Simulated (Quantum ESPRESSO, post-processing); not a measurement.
# AlP/GaP(110) interfaces: a series in the in-plane cubic lattice constant, part 5 of 10

Wanted: a table for AlP/GaP(110) interfaces against the in-plane cubic lattice constant, and what can be fitted to it.

Quantum ESPRESSO 7.5; plane-wave DFT, LDA, GBRV ultrasoft pseudopotentials.

So far. Step 5 (Relaxing cell and ions, 5.332 Å):  The last row is no step: it is a fresh SCF in the final cell with a new plane-wave basis, +1 meV from the row before.

The structure was built from a prototype and need not be the compound's stable phase.

**8. SCF with pw.x, 5.332 Å**

The self-consistent run of this member.

System of this step: AlP/GaP(110) superlattice, 6 + 6 layers, a = 5.332 Å in the plane. The cell holds 24 atoms: 6 Al, 12 P and 6 Ga. Cell: a = 5.332 Å, b = 3.770 Å, c = 23.238 Å, α = 90.0°, β = 90.0°, γ = 90.0°. The structure's axis is c.

m0.scf.in

```
&control
  prefix = 'm0.scf'
  outdir = './out'
  pseudo_dir = './pseudo'
  calculation = 'scf'
  tprnfor = .true.
/
&system
  ibrav = 0
  nat = 24
  ntyp = 3
  ecutwfc = 40
  ecutrho = 200
  occupations = 'smearing'
  smearing = 'fd'
  degauss = 0.002
/
&electrons
  conv_thr = 1e-08
  mixing_beta = 0.4
  electron_maxstep = 160
  mixing_mode = 'TF'
  mixing_ndim = 12
/
ATOMIC_SPECIES
  Al  26.9815  al_lda_v1.uspp.F.UPF
  P   30.9738  p_lda_v1.5.uspp.F.UPF
  Ga  69.7230  ga_lda_v1.4.uspp.F.UPF
CELL_PARAMETERS angstrom
  5.33200000000000 0.00000000000000 0.00000000000000
  0.00000000000000 3.77029335700000 0.00000000000000
  0.00000000000000 0.00000000000000 23.23810463100000
ATOMIC_POSITIONS crystal
  Al  -0.002862653300 0.000000000000 0.000000000000
  P   0.252862665600 0.500000000000 0.000000000000
  Al  0.497137339900 0.500000000000 0.083930665774
  P   0.752862647800 0.000000000000 0.083930665774
  Al  -0.002862653300 0.000000000000 0.167861331548
  P   0.252862665600 0.500000000000 0.167861331548
  Al  0.497137339900 0.500000000000 0.251791997321
  P   0.752862647800 0.000000000000 0.251791997321
  Al  -0.002862653300 0.000000000000 0.335722663095
  P   0.252862665600 0.500000000000 0.335722663095
  Al  0.497137339900 0.500000000000 0.419653328869
  P   0.752862647800 0.000000000000 0.419653328869
  Ga  -0.001531263300 0.000000000000 0.503583994643
  P   0.251531071700 0.500000000000 0.503583994643
  Ga  0.498469120500 0.500000000000 0.586319995535
  P   0.751531071200 0.000000000000 0.586319995535
  Ga  -0.001531263300 0.000000000000 0.669055996428
  P   0.251531071700 0.500000000000 0.669055996428
  Ga  0.498469120500 0.500000000000 0.751791997321
  P   0.751531071200 0.000000000000 0.751791997321
  Ga  -0.001531263300 0.000000000000 0.834527998214
  P   0.251531071700 0.500000000000 0.834527998214
  Ga  0.498469120500 0.500000000000 0.917263999107
  P   0.751531071200 0.000000000000 0.917263999107
K_POINTS automatic
  4 6 1 0 0 0
```

On the command line:

```console
$ OMP_NUM_THREADS=1 mpirun -n 4 pw.x -nk 2 -in m0.scf.in > m0.scf.out
```

The log of the run:

```text
[banner, memory and clock lines left out]
Program PWSCF v.7.5 starts

          URL

     Message from routine setup:
     using ibrav=0 with symmetry is DISCOURAGED, use correct ibrav instead

     bravais-lattice index     =            0
     lattice parameter (alat)  =      10.0760  a.u.
     unit-cell volume          =    3152.5544 (a.u.)^3
     number of atoms/cell      =           24
     number of atomic types    =            3
     number of electrons       =       192.00
     number of Kohn-Sham states=          115
     kinetic-energy cutoff     =      40.0000  Ry
     charge density cutoff     =     200.0000  Ry
     scf convergence threshold =      1.0E-08
     mixing beta               =       0.4000
     number of iterations used =           12  TF        mixing
     Exchange-correlation=  SLA  PZ   NOGX NOGC
                           (   1   1   0   0   0   0   0)

     celldm(1)=  10.076020  celldm(2)=   0.000000  celldm(3)=   0.000000
     celldm(4)=   0.000000  celldm(5)=   0.000000  celldm(6)=   0.000000

     crystal axes: (cart. coord. in units of alat)
               a(1) = (   1.000000   0.000000   0.000000 )
               a(2) = (   0.000000   0.707107   0.000000 )
               a(3) = (   0.000000   0.000000   4.358234 )

     reciprocal axes: (cart. coord. in units 2 pi/alat)
               b(1) = (  1.000000  0.000000  0.000000 )
               b(2) = (  0.000000  1.414214  0.000000 )
               b(3) = (  0.000000  0.000000  0.229451 )

     PseudoPot. # 1 for Al read from file:
     ./pseudo/al_lda_v1.uspp.F.UPF
     Pseudo is Ultrasoft + core correction, Zval =  3.0
     Generated by new atomic code, or converted to UPF format
     Using radial grid of  893 points,  3 beta functions with:
                l(1) =   0
                l(2) =   1
                l(3) =   2
     Q(r) pseudized with  8 coefficients,  rinner =    0.900   0.900   0.900
                                                       0.900   0.900

     PseudoPot. # 2 for P  read from file:
     ./pseudo/p_lda_v1.5.uspp.F.UPF
     Pseudo is Ultrasoft + core correction, Zval =  5.0
     Generated by new atomic code, or converted to UPF format
     Using radial grid of  903 points,  6 beta functions with:
                l(1) =   0
                l(2) =   0
                l(3) =   1
                l(4) =   1
                l(5) =   2
                l(6) =   2
     Q(r) pseudized with  8 coefficients,  rinner =    1.300   1.300   1.300
                                                       1.300   1.300

     PseudoPot. # 3 for Ga read from file:
     ./pseudo/ga_lda_v1.4.uspp.F.UPF
     Pseudo is Ultrasoft + core correction, Zval = 19.0
     Generated by new atomic code, or converted to UPF format
     Using radial grid of  871 points,  6 beta functions with:
                l(1) =   0
                l(2) =   0
                l(3) =   1
                l(4) =   1
                l(5) =   2
                l(6) =   2
     Q(r) pseudized with  8 coefficients,  rinner =    1.250   1.250   1.250
                                                       1.250   1.250

     atomic species   valence    mass     pseudopotential
     Al                3.00    26.98150     Al( 1.00)
     P                 5.00    30.97380     P ( 1.00)
     Ga               19.00    69.72300     Ga( 1.00)

      2 Sym. Ops. (no inversion) found

   Cartesian axes

     site n.     atom                  positions (alat units)
         1        Al     tau(   1) = (  -0.0028627   0.0000000   0.0000000  )
         2        P      tau(   2) = (   0.2528627   0.3535534   0.0000000  )
         3        Al     tau(   3) = (   0.4971373   0.3535534   0.3657895  )
         4        P      tau(   4) = (   0.7528626   0.0000000   0.3657895  )
         5        Al     tau(   5) = (  -0.0028627   0.0000000   0.7315790  )
         6        P      tau(   6) = (   0.2528627   0.3535534   0.7315790  )
         7        Al     tau(   7) = (   0.4971373   0.3535534   1.0973685  )
         8        P      tau(   8) = (   0.7528626   0.0000000   1.0973685  )
         9        Al     tau(   9) = (  -0.0028627   0.0000000   1.4631580  )
        10        P      tau(  10) = (   0.2528627   0.3535534   1.4631580  )
        11        Al     tau(  11) = (   0.4971373   0.3535534   1.8289475  )
        12        P      tau(  12) = (   0.7528626   0.0000000   1.8289475  )
        13        Ga     tau(  13) = (  -0.0015313   0.0000000   2.1947370  )
        14        P      tau(  14) = (   0.2515311   0.3535534   2.1947370  )
        15        Ga     tau(  15) = (   0.4984691   0.3535534   2.5553198  )
        16        P      tau(  16) = (   0.7515311   0.0000000   2.5553198  )
        17        Ga     tau(  17) = (  -0.0015313   0.0000000   2.9159027  )
        18        P      tau(  18) = (   0.2515311   0.3535534   2.9159027  )
        19        Ga     tau(  19) = (   0.4984691   0.3535534   3.2764856  )
        20        P      tau(  20) = (   0.7515311   0.0000000   3.2764856  )
        21        Ga     tau(  21) = (  -0.0015313   0.0000000   3.6370684  )
        22        P      tau(  22) = (   0.2515311   0.3535534   3.6370684  )
        23        Ga     tau(  23) = (   0.4984691   0.3535534   3.9976513  )
        24        P      tau(  24) = (   0.7515311   0.0000000   3.9976513  )

     number of k points=    12  Fermi-Dirac smearing, width (Ry)=  0.0020
                       cart. coord. in units 2pi/alat
        k(    1) = (   0.0000000   0.0000000   0.0000000), wk =   0.0833333
        k(    2) = (   0.0000000   0.2357023   0.0000000), wk =   0.1666667
        k(    3) = (   0.0000000   0.4714045   0.0000000), wk =   0.1666667
        k(    4) = (   0.0000000  -0.7071068   0.0000000), wk =   0.0833333
        k(    5) = (   0.2500000   0.0000000   0.0000000), wk =   0.1666667
        k(    6) = (   0.2500000   0.2357023   0.0000000), wk =   0.3333333
        k(    7) = (   0.2500000   0.4714045   0.0000000), wk =   0.3333333
        k(    8) = (   0.2500000  -0.7071068   0.0000000), wk =   0.1666667
        k(    9) = (  -0.5000000   0.0000000   0.0000000), wk =   0.0833333
        k(   10) = (  -0.5000000   0.2357023   0.0000000), wk =   0.1666667
        k(   11) = (  -0.5000000   0.4714045   0.0000000), wk =   0.1666667
        k(   12) = (  -0.5000000  -0.7071068   0.0000000), wk =   0.0833333

     Dense  grid:   150445 G-vectors     FFT dimensions: (  45,  36, 200)

     Smooth grid:   107813 G-vectors     FFT dimensions: (  45,  30, 180)

     Initial potential from superposition of free atoms

[...]
-7.7422  -7.7420  -7.7371  -7.7362  -7.7237  -7.7163  -7.7113  -7.7076
    -7.6983  -7.6946  -7.6856  -7.6833  -7.6742  -7.6726  -7.6668  -7.6660
    -3.7514  -3.7445  -3.5388  -3.5326  -3.4855  -3.4816  -3.0846  -3.0844
    -3.0827  -3.0824  -2.7718  -2.7679   0.0909   0.0913   0.4105   0.4147
     0.4955   0.4983   1.1538   1.1556   1.2030   1.2046   1.2528   1.2614
     3.1859   3.1899   3.1944   3.1963   3.5602   3.5612   3.6565   3.6581
     3.9768   3.9784   3.9926   3.9931   4.4317   4.4322   4.4367   4.4368
     4.5833   4.5835   4.9783   4.9794   4.9815   4.9818   5.4285   5.4303
     8.8290   8.8356   8.9294   8.9299   9.3101   9.3167   9.3713   9.3888
     9.5452   9.5466   9.6689   9.6719   9.9015   9.9084  10.9245  10.9315
    10.9365  10.9366  11.1544

          k =-0.5000 0.0000 0.0000 ( 13488 PWs)   bands (ev):

   -86.8854 -86.8814 -86.8807 -86.8760 -86.8714 -86.8703 -86.8622 -86.8600
   -86.8588 -86.8582 -86.8571 -86.8564 -86.8560 -86.8548 -86.8545 -86.8539
   -86.8537 -86.8532  -7.8928  -7.8884  -7.8810  -7.8797  -7.8760  -7.8645
    -7.8063  -7.7927  -7.7901  -7.7793  -7.7755  -7.7726  -7.7717  -7.7692
    -7.7666  -7.7658  -7.7656  -7.7647  -7.7204  -7.7105  -7.6999  -7.6985
    -7.6975  -7.6871  -7.6851  -7.6839  -7.6759  -7.6720  -7.6700  -7.6695
    -4.7829  -4.7756  -4.5306  -4.5211  -4.3425  -4.3383  -4.0414  -4.0361
    -3.9475  -3.9426  -3.6664  -3.6600   0.1152   0.1178   0.8872   0.8891
     1.0263   1.0276   2.3765   2.3792   2.4431   2.4432   3.3596   3.3611
     4.8310   4.8338   4.9770   4.9802   4.9987   5.0017   5.1495   5.1601
     5.2791   5.2802   5.2883   5.2899   5.4077   5.4089   5.4136   5.4142
     5.5385   5.5406   5.5615   5.5633   5.7257   5.7266   5.7296   5.7307
     8.7749   8.7889   8.9700   8.9779   9.3830   9.3927   9.6323   9.6333
     9.7067   9.7087   9.7997   9.8075  10.4841  10.4881  11.0047  11.0207
    11.0560  11.0590  11.1600

          k =-0.5000 0.2357 0.0000 ( 13454 PWs)   bands (ev):

   -86.8854 -86.8813 -86.8807 -86.8760 -86.8714 -86.8703 -86.8622 -86.8600
   -86.8588 -86.8582 -86.8571 -86.8564 -86.8559 -86.8547 -86.8545 -86.8539
   -86.8536 -86.8532  -7.8948  -7.8909  -7.8828  -7.8820  -7.8749  -7.8640
    -7.8096  -7.7938  -7.7871  -7.7775  -7.7739  -7.7704  -7.7680  -7.7663
    -7.7660  -7.7653  -7.7621  -7.7615  -7.7164  -7.7061  -7.7040  -7.6958
    -7.6936  -7.6921  -7.6839  -7.6827  -7.6816  -7.6783  -7.6739  -7.6730
    -4.5659  -4.5583  -4.3218  -4.3126  -4.1580  -4.1536  -3.8426  -3.8377
    -3.7666  -3.7622  -3.4876  -3.4816   0.2606   0.2632   0.9968   0.9995
     1.1760   1.1772   2.1383   2.1442   2.2937   2.2949   2.6530   2.6592
     3.8793   3.8886   3.9334   3.9376   4.0152   4.0198   4.0818   4.0870
     4.4260   4.4292   4.9845   4.9860   5.0132   5.0135   5.3297   5.3321
     5.5884   5.5949   5.6016   5.6105   5.6631   5.6695   5.6823   5.6893
     9.4355   9.4474   9.8606   9.8701   9.9625   9.9742  10.2298  10.2361
    10.5301  10.5309  10.6221  10.6284  10.9081  10.9144  11.0996  11.1018
    11.1180  11.1195  11.4729

          k =-0.5000 0.4714 0.0000 ( 13506 PWs)   bands (ev):

   -86.8855 -86.8813 -86.8809 -86.8760 -86.8714 -86.8704 -86.8623 -86.8599
   -86.8589 -86.8583 -86.8572 -86.8565 -86.8559 -86.8549 -86.8544 -86.8538
   -86.8538 -86.8533  -7.9049  -7.9014  -7.8943  -7.8939  -7.8846  -7.8749
    -7.8107  -7.7926  -7.7797  -7.7727  -7.7696  -7.7668  -7.7637  -7.7631
    -7.7600  -7.7599  -7.7458  -7.7452  -7.7143  -7.7072  -7.7036  -7.6963
    -7.6924  -7.6898  -7.6850  -7.6814  -7.6793  -7.6788  -7.6785  -7.6775
    -4.0186  -4.0105  -3.7984  -3.7904  -3.7052  -3.7007  -3.3455  -3.3430
    -3.3202  -3.3180  -3.0386  -3.0346   0.3895   0.3922   0.7371   0.7444
     0.7833   0.7891   1.3496   1.3577   1.4210   1.4228   1.4695   1.4785
     2.8351   2.8437   2.8686   2.8709   3.0296   3.0364   3.8692   3.8705
     3.8775   3.8779   4.2818   4.2842   4.8946   4.8950   4.8974   4.8981
     5.2897   5.2919   5.3400   5.3412   5.5875   5.5880   5.5918   5.5927
     9.1854   9.1962   9.8400   9.8506   9.9566   9.9620  10.1003  10.1034
    10.1559  10.1580  10.6982  10.7047  11.1338  11.1384  11.3376  11.3445
    11.4044  11.4068  11.4764

          k =-0.5000-0.7071 0.0000 ( 13488 PWs)   bands (ev):

   -86.8854 -86.8813 -86.8808 -86.8760 -86.8714 -86.8704 -86.8622 -86.8600
   -86.8589 -86.8582 -86.8571 -86.8564 -86.8559 -86.8549 -86.8545 -86.8539
   -86.8538 -86.8533  -7.9119  -7.9084  -7.9022  -7.9022  -7.8935  -7.8839
    -7.8092  -7.7909  -7.7761  -7.7716  -7.7675  -7.7666  -7.7604  -7.7594
    -7.7562  -7.7561  -7.7382  -7.7375  -7.7190  -7.7088  -7.7015  -7.6967
    -7.6944  -7.6904  -7.6810  -7.6801  -7.6787  -7.6747  -7.6736  -7.6731
    -3.6396  -3.6313  -3.4420  -3.4364  -3.4047  -3.4009  -3.0238  -3.0230
    -3.0121  -3.0112  -2.7197  -2.7150  -0.0102  -0.0063   0.1105   0.1147
     0.1184   0.1331   0.7574   0.7627   1.0140   1.0249   1.2130   1.2182
     2.9688   2.9805   2.9973   2.9983   3.0370   3.0453   3.2895   3.2905
     4.1903   4.2004   4.2163   4.2204   4.2876   4.2915   4.3044   4.3138
     5.2560   5.2572   5.2576   5.2599   5.4830   5.4876   5.6786   5.6789
     8.6535   8.6602   9.8339   9.8358   9.9078   9.9110  10.4933  10.4944
    10.5682  10.5757  10.7901  10.7928  10.8828  10.8902  11.2291  11.2313
    11.2937  11.3052  11.3389

     the Fermi energy is     7.3583 ev

!    total energy              =   -2717.30550666 Ry
     estimated scf accuracy    <          6.9E-09 Ry
     smearing contrib. (-TS)   =      -0.00000000 Ry
     internal energy E=F+TS    =   -2717.30550666 Ry

     The total energy is F=E-TS. E is the sum of the following terms:
     one-electron contribution =   -5462.79484963 Ry
     hartree contribution      =    2800.38853780 Ry
     xc contribution           =    -383.75508519 Ry
     ewald contribution        =     328.85589036 Ry

     convergence has been achieved in  23 iterations

     negative rho (up, down):  1.385E-07 0.000E+00

     Forces acting on atoms (cartesian axes, Ry/au):

     atom    1 type  1   force =     0.00310289    0.00000000    0.00409576
     atom    2 type  2   force =    -0.00176294    0.00000000    0.00251951
     atom    3 type  1   force =    -0.00002840    0.00000000   -0.00002261
     atom    4 type  2   force =     0.00048144    0.00000000    0.00054748
     atom    5 type  1   force =    -0.00005083    0.00000000    0.00001236
     atom    6 type  2   force =    -0.00011185    0.00000000   -0.00003932
     atom    7 type  1   force =     0.00011917    0.00000000    0.00007963
     atom    8 type  2   force =    -0.00011257    0.00000000    0.00003663
     atom    9 type  1   force =    -0.00004436    0.00000000    0.00039410
     atom   10 type  2   force =     0.00016394    0.00000000   -0.00017941
     atom   11 type  1   force =     0.00031142    0.00000000    0.00149573
     atom   12 type  2   force =     0.00107483    0.00000000    0.00345433
     atom   13 type  3   force =    -0.00192308    0.00000000   -0.00243411
     atom   14 type  2   force =     0.00079383    0.00000000   -0.00245575
     atom   15 type  3   force =     0.00028107    0.00000000    0.00024812
     atom   16 type  2   force =    -0.00090107    0.00000000   -0.00076527
     atom   17 type  3   force =     0.00042148    0.00000000   -0.00007094
     atom   18 type  2   force =    -0.00009130    0.00000000    0.00013770
     atom   19 type  3   force =     0.00017081    0.00000000   -0.00003295
     atom   20 type  2   force =    -0.00007594    0.00000000   -0.00014987
     atom   21 type  3   force =     0.00030967    0.00000000   -0.00052367
     atom   22 type  2   force =    -0.00039968    0.00000000    0.00022837
     atom   23 type  3   force =     0.00051356    0.00000000   -0.00247039
     atom   24 type  2   force =    -0.00224212    0.00000000   -0.00410542

     Total force =     0.009950     Total SCF correction =     0.000406

     XML data file, charge density, pseudopotentials, collected wavefunctions

                                        0.00s GPU  (     806 calls)
```

Run time: 6.9 min. Hardware: 4 MPI ranks of Arm Neoverse V1, shared host; peak memory 1.4 GiB.

This step gave:

```
free energy  : -36970.8248 eV
Fermi energy : 7.358 eV
```

**9. Potential by pp.x, 5.332 Å**

m0.pot.in

```
&inputpp
  prefix = 'm0.scf'
  outdir = './out'
  filplot = 'm0.pot.dat'
  plot_num = 11
/
```

On the command line:

```console
$ OMP_NUM_THREADS=1 mpirun -n 4 pp.x -in m0.pot.in > m0.pot.out
```

The log of the run:

```text
[banner, memory and clock lines left out]
Program POST-PROC v.7.5 starts

          URL

     ./out/m0.scf.save/

     IMPORTANT: XC functional enforced from input :
     Exchange-correlation= PZ
                           (   1   1   0   0   0   0   0)
     Any further DFT definition will be discarded
     Please, verify this is what you really want

     negative rho (up, down):  1.385E-07 0.000E+00

     Calling punch_plot, plot_num =  11
     Writing data to file  m0.pot.dat
     Message from routine chdens:
     namelist plot not found or invalid, exiting
```

The job ended after 1.4 s (4 MPI ranks; peak memory 0.16 GiB).

The potential energy, planar mean oscillates, so the rows of the table below give means over windows of 1.98 Å about each position, cut where the curve ends. Its maxima inside the range that stand out by 2 % of the span (Å: eV): 0.9: -0.542, 2.9: -0.508, 4.9: -0.501, 6.9: -0.514, 8.8: -0.550, 10.7: -0.412, 12.7: -0.458, 14.6: -0.527, 16.5: -0.470, 18.5: -0.506, 20.3: -0.471, 22.3: -0.594. Its minima: 2.0: -10.4, 4.0: -10.3, 5.8: -10.3, 7.8: -10.4, 9.8: -10.4, 11.7: -10.7, 13.6: -10.7, 15.6: -10.7, 17.4: -10.7, 19.4: -10.7, 21.3: -10.7.

Electrostatic potential energy of an electron; zero at the Fermi level. Table of potential energy, planar mean by z; means over each step:

z (Å), potential energy, planar mean (eV) and a bar from the least value:
```
     0.99       -5.2 #####
     2.97       -5.2 #####
     4.95       -5.2 #####
     6.93       -5.2 #####
     8.91       -5.2 ######
    10.89       -5.3 ####
    12.87       -5.5 
    14.85       -5.5 
    16.83       -5.5 #
    18.81       -5.5 #
    20.79       -5.5 #
    22.77       -3.7 ##############################
```

**10. The line-up**

Bulk edges are hung on the mean potential of each side.

Numbers from this step:

| Property | Result |
| --- | --- |
| mean potential in the stack, first crystal | 2.210 eV |
| valence top over the bulk's mean potential, first crystal | 4.300 eV |
| conduction bottom over the bulk's mean potential, first crystal | 5.415 eV |
| slope of the running mean in the stack, first crystal | 2.56e-4 eV/Å |
| period along the stack, first crystal | 3.901 Å |
| mean potential in the stack, second crystal | 1.921 eV |
| valence top over the bulk's mean potential, second crystal | 5.042 eV |
| conduction bottom over the bulk's mean potential, second crystal | 6.239 eV |
| slope of the running mean in the stack, second crystal | -1.73e-4 eV/Å |
| period along the stack, second crystal | 3.845 Å |

[end of part 5 of 10]

[Logs are printed without paths, hosts, clocks, repeated set-up lines and the standing remarks that a program may print on its own settings, such as how far it seeks lower states.]

[Hosts, paths, dates, database ids (printed as entryN), source tags and the programs' standing remarks are cut or masked in the printed files.]

[Maps of the electrostatic potential energy from the unnamed code leave out the sawtooth potential of an applied field or a dipole correction, so their vacuum need not be flat; planar profiles and work functions include it.]
